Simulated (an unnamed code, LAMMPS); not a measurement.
# Glassy 97GeO2-3Na2O (mol %) (93 atoms) in motion, part 2 of 3

Wanted: a short trajectory of glassy 97GeO2-3Na2O (mol %) (93 atoms) with its pair distributions.

unnamed code; Kohn-Sham DFT, PBE, PAW (set soft_2), plane waves.

The cell: 30 Ge, 2 Na and 61 O. The quench rate of 60 K/ps is orders of magnitude faster than experiment. The network of bonds at the start is that of the classical potential that made the cell. The Brillouin zone is sampled at Γ only, in a cell whose shortest periodic width is 11 Å.

So far: Set-up; Making the structure; Dynamics started at 400 K.

## 3. Dynamics started at 400 K (continued)

Rows from the run:

```tsv
time (fs)	T (K)	potential (meV/atom)	conserved (meV/atom)
0.0	400	0.0	0.00
8.0	525	-16.1	-0.01
16.0	749	-45.1	-0.06
24.0	737	-45.0	-0.04
33.0	590	-28.7	-0.01
41.0	506	-20.2	-0.02
49.0	463	-16.6	0.00
57.0	564	-31.3	-0.03
65.0	625	-41.3	-0.05
73.0	590	-39.0	-0.02
81.0	607	-43.1	-0.06
89.0	541	-36.5	-0.02
98.0	539	-38.2	-0.05
106.0	515	-36.7	-0.03
114.0	567	-45.1	-0.05
122.0	554	-45.2	-0.04
```

Mean square displacement from the first frame to the last: Ge 0.044 Å², Na 0.33 Å², O 0.15 Å².

Table of mean square displacement by time lag:

```tsv
time lag (fs)	Ge (Å²)	Na (Å²)	O (Å²)
1.0	1.6e-5	7.4e-5	9.6e-5
3.0	1.5e-4	6.7e-4	8.6e-4
6.0	5.8e-4	0.00266	0.00340
8.0	0.00102	0.00471	0.00596
13.0	0.00261	0.0123	0.0148
16.0	0.00384	0.0184	0.0214
18.0	0.00474	0.0231	0.0261
21.0	0.00621	0.0310	0.0334
23.0	0.00724	0.0367	0.0384
26.0	0.00883	0.0459	0.0457
28.0	0.00991	0.0524	0.0504
33.0	0.0126	0.0693	0.0616
36.0	0.0142	0.0798	0.0676
38.0	0.0152	0.0869	0.0714
41.0	0.0167	0.0975	0.0767
43.0	0.0177	0.105	0.0799
46.0	0.0191	0.115	0.0844
48.0	0.0200	0.122	0.0871
53.0	0.0221	0.139	0.0930
56.0	0.0232	0.148	0.0959
58.0	0.0240	0.155	0.0976
61.0	0.0251	0.164	0.0999
```

Over the second half of 122 fs the temperature averages 568 K with swings of 34 K r.m.s. The conserved energy stays within 0.068 meV/atom, peak to peak. From first frame to last Na has the largest mean square displacement, 0.33 Å² at the end; the farthest move is 0.73 Å. The mean temperature of 568 K lies well off the 400 K of the input, so the thermostat hasn't yet brought the run to equilibrium. The run spans 0.12 ps, too short for its means to be equilibrium values.

## 4. Structure statistics late in the run

The g(r) is a mean over the second half; what follows it is taken at the last frame.

Density 3.66 g/cm³, 15.64 Å³ an atom.

Mean of 14 frames. Pair distribution functions g(r), in bins of 0.2 Å:

```tsv
r (Å)	total	O-O	O-Ge	O-Na	Ge-Ge	Ge-Na	Na-Na
1.60	0.42	0.00	0.98	0.00	0.00	0.00	0.00
1.80	4.50	0.00	10.64	0.00	0.00	0.00	0.00
2.00	0.17	0.00	0.37	0.41	0.00	0.00	0.00
2.20	0.06	0.00	0.00	2.15	0.00	0.00	0.00
2.40	0.10	0.06	0.02	2.33	0.00	0.00	0.00
2.60	0.54	1.10	0.07	1.48	0.00	0.00	0.00
2.80	1.50	3.31	0.14	0.93	0.00	0.00	0.00
3.00	1.32	2.67	0.15	0.57	0.74	1.78	0.00
3.20	0.95	1.07	0.34	0.27	3.13	0.95	0.00
3.40	0.96	0.78	0.67	1.05	2.55	3.38	0.00
3.60	0.80	0.61	0.94	1.12	0.69	2.64	0.00
3.80	0.83	0.60	1.20	0.64	0.34	0.57	0.00
4.00	0.89	0.55	1.31	0.98	0.50	1.14	0.00
4.20	1.06	0.56	1.54	1.48	1.10	0.51	0.00
4.40	1.22	0.74	1.85	1.22	0.76	0.46	0.00
4.60	1.23	0.89	1.61	0.99	1.06	2.23	0.00
4.80	0.95	0.97	0.94	0.98	1.02	0.51	0.00
5.00	1.04	1.31	0.68	1.42	1.26	1.16	0.00
5.20	1.10	1.53	0.71	0.92	1.09	0.77	0.00
5.40	1.07	1.36	0.62	1.22	1.58	1.43	0.00
5.60	1.04	1.26	0.84	0.99	0.95	0.86	0.00
```

Bonds by pair of elements; cutoffs follow the first minimum of g(r), held within bounds set by covalent radii, and pairs that aren't listed don't count as bonded:

```tsv
pair A-B	cutoff (Å)	bonds	mean length (Å)	spread (Å)	shortest (Å)	B about A	A about B
O-Ge	2.23	120	1.79	0.053	1.66	1.97	4
O-Na	2.73	8	2.41	0.133	2.17	0.131	4
```

The cutoff for O-Na falls short of the minimum of g(r), so counts run low and odd coordinations can be artefacts.

How many atoms have how many bonded neighbours:

```tsv
element	mean	2	3	4
Ge	4	0	0	30
Na	4	0	0	2
O	2.10	55	6	0
```

Bond angles, per cent of each kind in bins of 5°:

```tsv
angle (°)	O-Ge-O	Ge-O-Ge	Ge-O-Na	O-Na-O
60–65	0.0	0.0	0.0	8.3
65–70	0.0	0.0	0.0	8.3
70–75	0.0	0.0	0.0	8.3
75–80	0.0	0.0	0.0	8.3
80–85	0.0	0.0	0.0	0.0
85–90	2.8	0.0	14.3	8.3
90–95	3.9	0.0	7.1	8.3
95–100	8.9	0.0	14.3	0.0
100–105	21.7	0.0	7.1	0.0
105–110	20.6	0.0	21.4	8.3
110–115	16.1	1.7	7.1	8.3
115–120	11.1	11.9	7.1	0.0
120–125	7.2	11.9	0.0	0.0
125–130	4.4	10.2	7.1	25.0
130–135	2.2	23.7	7.1	0.0
135–140	0.6	3.4	0.0	0.0
140–145	0.0	13.6	0.0	0.0
145–150	0.6	6.8	0.0	8.3
150–155	0.0	3.4	0.0	0.0
155–160	0.0	5.1	7.1	0.0
160–165	0.0	3.4	0.0	0.0
165–170	0.0	3.4	0.0	0.0
170–175	0.0	1.7	0.0	0.0
```

Bond angles (no mean is given where the spread exceeds 20°):

```tsv
angle	count	mean (°)	spread (°)
O-Ge-O	180	109	10.2
Ge-O-Ge	59	136	14.6
Ge-O-Na	14	110	18.6
O-Na-O	12	-	-
```

Oxygen atoms by the number of network formers (Si, P, Ge, B, Al, As, Ga) bound to them:

```tsv
network formers bound to O	O atoms	per cent
0	0	0
1	2	3.3
2	59	96.7
```

Network units: each former by its oxygen neighbours and how many of them bridge to another former:

```tsv
former	O neighbours	bridging O	atoms
Ge	4	3	2
Ge	4	4	28
```

Bond length by coordination (bonds to H left out):

```tsv
element	coordination	atoms	mean bond length (Å)
O	2	55	1.80
O	3	6	2.01
```

Rings of the network by King's shortest-path rule, up to 12 atoms, one path for each pair of neighbours; H, halogens, alkali and alkaline-earth atoms are left out, and the last column divides by all other atoms, bonded or not:

```tsv
ring size (atoms)	rings	per network atom
8	2	0.022
10	12	0.132
12	19	0.209
```

For some of the pairs, g(r) has its first main peak near 2.9 Å (O-O), 1.8 Å (O-Ge), 2.5 Å (O-Na) and 3.3 Å (Ge-Ge). The O-Ge-O angle averages 109° with a spread of 10°. 97 % of the oxygens bridge two formers (Ge) and 3 % are non-bridging. The commonest Ge unit has 4 oxygens, 4 of them shared with other formers (28 of 30 atoms). Rings of 12 atoms are the most common (58 % of those counted); sizes run from 8 to 12, where the search stops.

## 5. Single point at the last frame

The last frame is solved again with fuller output, to read the electronic structure of a thermally displaced geometry.

Input file input.yaml:

```yaml
crystal:
  lattice:
    - [11.32922, 0.0, 0.0]
    - [0.0, 11.32922, 0.0]
    - [0.0, 0.0, 11.32922]
  atoms:
    - { symbol: Ge, position: [0.74348, 0.0853, 0.42064] }
    - { symbol: Ge, position: [0.02395, 0.47997, 0.18301] }
    - { symbol: Ge, position: [0.92711, 0.46024, 0.54513] }
    - { symbol: Ge, position: [0.01026, 0.14315, 0.13118] }
    - { symbol: Ge, position: [0.22747, 0.96482, 0.74946] }
    - { symbol: Ge, position: [0.15329, 0.63255, 0.50202] }
    - { symbol: Ge, position: [0.10307, 0.8691, 0.07818] }
    - { symbol: Ge, position: [0.27521, 0.48329, 0.28774] }
    - { symbol: Ge, position: [0.32339, 0.688, 0.74807] }
    - { symbol: Ge, position: [0.38178, 0.08323, 0.21787] }
    - { symbol: Ge, position: [0.94985, 0.31047, 0.78186] }
    - { symbol: Ge, position: [0.23532, 0.17759, 0.95893] }
    - { symbol: Ge, position: [0.2678, 0.11082, 0.49771] }
    - { symbol: Ge, position: [0.44728, 0.42409, 0.51553] }
    - { symbol: Ge, position: [0.68607, 0.61618, 0.51134] }
    - { symbol: Ge, position: [0.00556, 0.19787, 0.41239] }
    - { symbol: Ge, position: [0.00676, 0.73305, 0.31194] }
    - { symbol: Ge, position: [0.73072, 0.76786, 0.77123] }
    - { symbol: Ge, position: [0.76702, 0.41538, 0.14593] }
    - { symbol: Ge, position: [0.51839, 0.16132, 0.63722] }
    - { symbol: Ge, position: [0.70285, 0.6678, 0.05976] }
    - { symbol: Ge, position: [0.10234, 0.5484, 0.89058] }
    - { symbol: Ge, position: [0.38537, 0.85039, 0.04611] }
    - { symbol: Ge, position: [0.76563, 0.20038, 0.97887] }
    - { symbol: Ge, position: [0.73081, 0.80802, 0.29892] }
    - { symbol: Ge, position: [0.40377, 0.3608, 0.79374] }
    - { symbol: Ge, position: [0.43429, 0.55285, 0.03715] }
    - { symbol: Ge, position: [0.99973, 0.8059, 0.82063] }
    - { symbol: Ge, position: [0.59904, 0.28468, 0.31463] }
    - { symbol: Ge, position: [0.56616, 0.98896, 0.86203] }
    - { symbol: Na, position: [0.62141, 0.52346, 0.80253] }
    - { symbol: Na, position: [0.93301, 0.02745, 0.65843] }
    - { symbol: O, position: [0.05907, 0.19909, 0.26913] }
    - { symbol: O, position: [0.81307, 0.56879, 0.12536] }
    - { symbol: O, position: [0.25553, 0.99725, 0.60275] }
    - { symbol: O, position: [0.64715, 0.42119, 0.25897] }
    - { symbol: O, position: [0.68047, 0.8078, 0.14658] }
    - { symbol: O, position: [0.25878, 0.59088, 0.85142] }
    - { symbol: O, position: [0.22489, 0.06788, 0.85377] }
    - { symbol: O, position: [0.5123, 0.90891, 0.98078] }
    - { symbol: O, position: [0.27492, 0.29692, 0.86574] }
    - { symbol: O, position: [0.52858, 0.29515, 0.7209] }
    - { symbol: O, position: [0.73101, 0.20245, 0.32034] }
    - { symbol: O, position: [0.88906, 0.83002, 0.27783] }
    - { symbol: O, position: [0.53424, 0.55708, 0.51421] }
    - { symbol: O, position: [0.32273, 0.84458, 0.78642] }
    - { symbol: O, position: [0.9351, 0.3362, 0.43977] }
    - { symbol: O, position: [0.90412, 0.07754, 0.45513] }
    - { symbol: O, position: [0.45159, 0.44711, 0.9121] }
    - { symbol: O, position: [0.97815, 0.84788, 0.97374] }
    - { symbol: O, position: [0.47132, 0.05929, 0.75664] }
    - { symbol: O, position: [0.68184, 0.07719, 0.90996] }
    - { symbol: O, position: [0.8157, 0.29719, 0.8663] }
    - { symbol: O, position: [0.1001, 0.21603, 0.02331] }
    - { symbol: O, position: [0.14674, 0.40952, 0.23866] }
    - { symbol: O, position: [0.8542, 0.124, 0.09301] }
    - { symbol: O, position: [0.06584, 0.51785, 0.54854] }
    - { symbol: O, position: [0.24881, 0.60871, 0.37469] }
    - { symbol: O, position: [0.55678, 0.30835, 0.48175] }
    - { symbol: O, position: [0.63204, 0.88266, 0.77122] }
    - { symbol: O, position: [0.34526, 0.38644, 0.39454] }
    - { symbol: O, position: [0.06277, 0.74906, 0.45745] }
    - { symbol: O, position: [0.81166, 0.53353, 0.46875] }
    - { symbol: O, position: [0.32006, 0.13795, 0.08548] }
    - { symbol: O, position: [0.28704, 0.07972, 0.3473] }
    - { symbol: O, position: [0.35764, 0.43829, 0.65095] }
    - { symbol: O, position: [0.72493, 0.68643, 0.90644] }
    - { symbol: O, position: [0.35485, 0.46269, 0.14433] }
    - { symbol: O, position: [0.67356, 0.94211, 0.37177] }
    - { symbol: O, position: [0.65921, 0.71963, 0.40588] }
    - { symbol: O, position: [0.11077, 0.76429, 0.19575] }
    - { symbol: O, position: [0.09045, 0.54933, 0.04725] }
    - { symbol: O, position: [0.01626, 0.17893, 0.74092] }
    - { symbol: O, position: [0.99685, 0.64993, 0.83099] }
    - { symbol: O, position: [0.0552, 0.99446, 0.16554] }
    - { symbol: O, position: [0.23995, 0.69666, 0.61545] }
    - { symbol: O, position: [0.40534, 0.93183, 0.18047] }
    - { symbol: O, position: [0.23354, 0.86351, 0.98773] }
    [... 9 atom lines left out ...]
    - { symbol: O, position: [0.59493, 0.5433, 0.05381] }
    - { symbol: O, position: [0.40774, 0.70039, 0.08743] }
    - { symbol: O, position: [0.6999, 0.6793, 0.65503] }
    - { symbol: O, position: [0.98527, 0.57601, 0.29983] }
    - { symbol: O, position: [0.64243, 0.10138, 0.54822] }
    - { symbol: O, position: [0.91978, 0.36926, 0.16519] }
kpoints:
  mp_grid: { grid: [1, 1, 1] }
hamiltonian:
  xc: pbe
scf:
  occupations: { method: fixed }
output:
  forces: true
  stress: true
  populations: true
  dos:
    method: { smearing: { sigma: 0.08 } }
    de: 0.1
    projected: { site_lists: { Ge: [Ge], Na: [Na], O: [O] } }
  eigenvalues: true
  write_density: true
  write_potential: true
  volumetric_format: npy
```

Run with:

```bash
$ dft run input.yaml --threads 4 --pin off --max-ram 8192MiB --backend cpu --events-out ev --progress --plain --runs-dir out
```

Numbers of over 12 decimals in the logs are rounded to 6 here.

Output:

```text
[...]
Crystal: 93 atoms, lattice volume = 1454.119 Å³
Basis set: ecut = 420 eV, 28425 PW (Γ), exchange–correlation on 160×160×160 points (8 copies of the dense FFT grid, shifted against one another)
Bands: 495, of which v1, the nominal top of the filled ones, is band 402 counted from 1 (401 counted from 0)
Symmetry: 1 space group operations
[...]
k-points: 1
[...]
SCF iter   1: F=—  HF=-166417.661452 eV  |F-HF|=—  |Δ(HF+E_count)|=         —  Δρ=3.84e-3  dr2=3.77e-1  ethr=1.77e-3  ⟨swp⟩=5.0  Hψ=1766  notcnv=0  defer=90
[...]
SCF iter  11: F=-166417.585390 eV  HF=-166417.585390 eV  |F-HF|=9.90e-9  |Δ(HF+E_count)|=   8.29e-8  Δρ=1.64e-6  dr2=3.84e-8  ethr=1.24e-11  ⟨swp⟩=15.0  Hψ=3616  notcnv=0
SCF 1 converged in 11 iterations: F = -166417.585390 eV  dr2 = 3.84e-8
[...]
WARN: The input density's exchange-correlation potential varies sharply where the density is thin. Do not read a vacuum level from v_tot or v_xc, or from such a field of the output density. On a cell that repeats whose density bears no net charge and no dipole along the vacuum's axis use v_es (v_loc + v_h of the components); [...]
SCF converged after 11 iterations
Free energy (F): -166417.585390 eV
[...]
Internal energy: -166417.585390 eV  (E = F + TS)
E sigma→0 (E₀):  -166417.585390 eV
Fermi energy:    4.378634 eV
[...]
--- Forces (eV/Å), atoms counted from 1 ---
  atom   1  Ge    -1.31479295    -1.77317400     0.81210348
  atom   2  Ge     1.37934673     1.92030278    -1.87870941
  atom   3  Ge    -1.56022368    -2.73596759    -0.50510864
  atom   4  Ge     0.12884924    -0.92712208    -0.11981317
  atom   5  Ge     1.09274095    -2.61540806    -1.28771030
  atom   6  Ge     2.32325016     0.71071850     0.25365269
  atom   7  Ge    -1.86424607     0.19245885     0.38192133
  atom   8  Ge     0.78113164    -1.34792159    -0.64149906
  atom   9  Ge     1.68980080     0.69141658    -0.52808435
  atom  10  Ge    -0.26004624     0.16986682     1.27200231
  atom  11  Ge     0.73186093    -0.53631478    -0.93514927
  atom  12  Ge     0.29854706     0.66230801     0.09432383
  atom  13  Ge    -0.09205873    -0.25778665    -0.07438148
  atom  14  Ge     0.24223186    -0.54039048    -0.00676029
[...]
atom  92  O      0.43547741    -0.06602304     0.73498066
  atom  93  O     -1.73721027    -0.78771593    -0.39715116
  max |Σ_I F_I| component: 8.25e-5 eV/Å
--- Stress (GPa, compression-positive) ---
       -1.784717      -0.600307       1.241155
       -0.600307      -0.665194      -0.858699
        1.241155      -0.858699      -4.444128
  P = ⅓ Tr σ = -2.2980 GPa (-22.980 kbar)
--- Band table (eV) ---
[...]
--- Löwdin populations: 93 sites ---
  site symbol       q [e]
     0     Ge     12.4855
     1     Ge     12.4319
     2     Ge     12.4211
[...]
92      O      6.6953
  spilling = 0.005104 (of n_electrons = 804.000000)
```

Run time: 16 s. Hardware: 4 threads of Intel Xeon 6975P-C (Granite Rapids), shared host; peak memory 2.3 GiB.

The program notes that the exchange-correlation potential is rough where the density is thin.

Numbers from this run:

```
free energy                                      : -166417.5854 eV
free energy per atom                             : -1789.4364 eV/atom
SCF cycles                                       : 11
pressure                                         : -2.298 GPa
r.m.s. force component                           : 0.9098 eV/Å
longest force                                    : 3.667 eV/Å
Fermi energy                                     : 4.379 eV
gap (highest filled to lowest empty level) : 0.4095 eV
spilling of the projection                       : 0.005104
```

Length of the force by element:

```tsv
element	coordination	atoms	mean length of the force (eV/Å)	spread	least	most
Ge	all	30	1.78	0.817	0.284	3.19
Na	all	2	0.115	0.0211	0.0942	0.136
O	all	61	1.21	0.654	0.0768	3.67
```

Löwdin charges by element (they lack the spilled electrons, 0.044 e an atom on average):

```tsv
element	coordination	atoms	mean charge (e)	spread	least	most
Ge	all	30	1.55	0.0424	1.46	1.63
Na	all	2	0.819	3.0e-4	0.819	0.820
O	all	61	-0.724	0.0334	-0.845	-0.645
```

Density of states as counts of states in windows of 1 eV (from the Fermi level), total and the larger projections:

```tsv
from (eV)	to (eV)	total	O p	Ge p	Ge s
-10	-9	12.6	7.0	0.6	4.0
-9	-8	17.7	10.3	1.5	4.4
-8	-7	13.4	8.4	1.8	2.3
-7	-6	31.0	22.6	7.1	0.5
-6	-5	33.0	24.5	6.9	0.5
-5	-4	41.3	33.0	4.8	0.6
-4	-3	74.0	66.6	3.9	0.5
-3	-2	89.3	85.0	1.8	0.3
-2	-1	31.8	30.8	0.4	0.1
-1	0	6.5	6.0	0.2	0.0
0	1	3.5	2.0	0.1	0.9
1	2	6.0	2.0	0.7	2.5
2	3	16.2	5.1	2.2	6.6
3	4	15.0	4.6	2.8	5.7
4	5	15.6	4.2	4.7	4.5
```

The curve was stored every 0.10 eV, coarse against its broadening of 0.08 eV, so these counts are rough.

With fixed occupations the program's Fermi level is the highest filled level.

Between -26 and -10 eV lie 448 more states.

The levels nearest the highest filled one (over half full), pooled over k-points and spins:

```tsv
level less the highest filled one (eV)	occupation
-1.48	2
-1.30	2
-0.648	2
-0.472	2
-0.293	2
0	2
0.409	0
1.63	0
1.74	0
1.85	0
2.08	0
2.15	0
```

Electrostatic potential energy in the ac plane at fractional y = 0.534, with atoms of Ge and Na and O within 0.2 Å of it. With pseudopotentials it is smooth inside the atoms' cores, unlike the true potential.

Values in eV, 13 rows by 16 columns, each cell a mean:
```
  0 -18 -11   5   9   6  -4  -6   5   8   8   8   9   9  10   8
 -8 -31 -25  -1   0   9   9   9   8  -1  -3   6   9  10  10   8
  5  -4  -1   6   6   9  10  10   6 -23 -28   2   8  10  10  10
 10   9   9  10  10   9  10  10   8   2   0   6   9  10  10  10
  8   9   9  10  10  10  10  10  10   8   7   7   8   8   6   6
-16 -26   2   6   9   9   7   5  -8   1   2   0   5   3  -8  -7
 -3  -9   0   4   8   8   5   0 -24  -8  -2  -4 -19 -26  -4  -2
  9   8   6   5   5   7   8   8   9   9   6   6  -4  -8   8   8
  0   9   7  -2 -15  -4   6   9  10  10  10   9  10  10  10  -3
-11   3   6  -6 -22  -8   6   9  10  10  10   9   9   9   8  -8
-24  -9   6   6   3   4   6   8   9  10   9   6   0  -2   6  -7
 -6 -13   5  10   9   3 -10 -12   1 -11   0   5 -11 -18   7   3
  0 -30  -5  10   9  -1 -28 -31 -10 -27  -8   6   7   8   9   9
```
Columns run along a (11.3 Å; values clipped at the 3rd and 97th percentile), rows up along c (11.3 Å). Atoms in or near the plane, at fractional coordinates: Ge at (0.10, 0.89), Na at (0.62, 0.80), O at (0.07, 0.55), O at (0.81, 0.47), O at (0.09, 0.05), O at (0.59, 0.05).

(Continued in part 3 of 3.)

[Logs are printed without paths, hosts, clocks, repeated set-up lines and the standing remarks that a program may print on its own settings, such as how far it seeks lower states.]

[Hosts, paths, dates, database ids (printed as entryN), source tags and the programs' standing remarks are cut or masked in the printed files.]
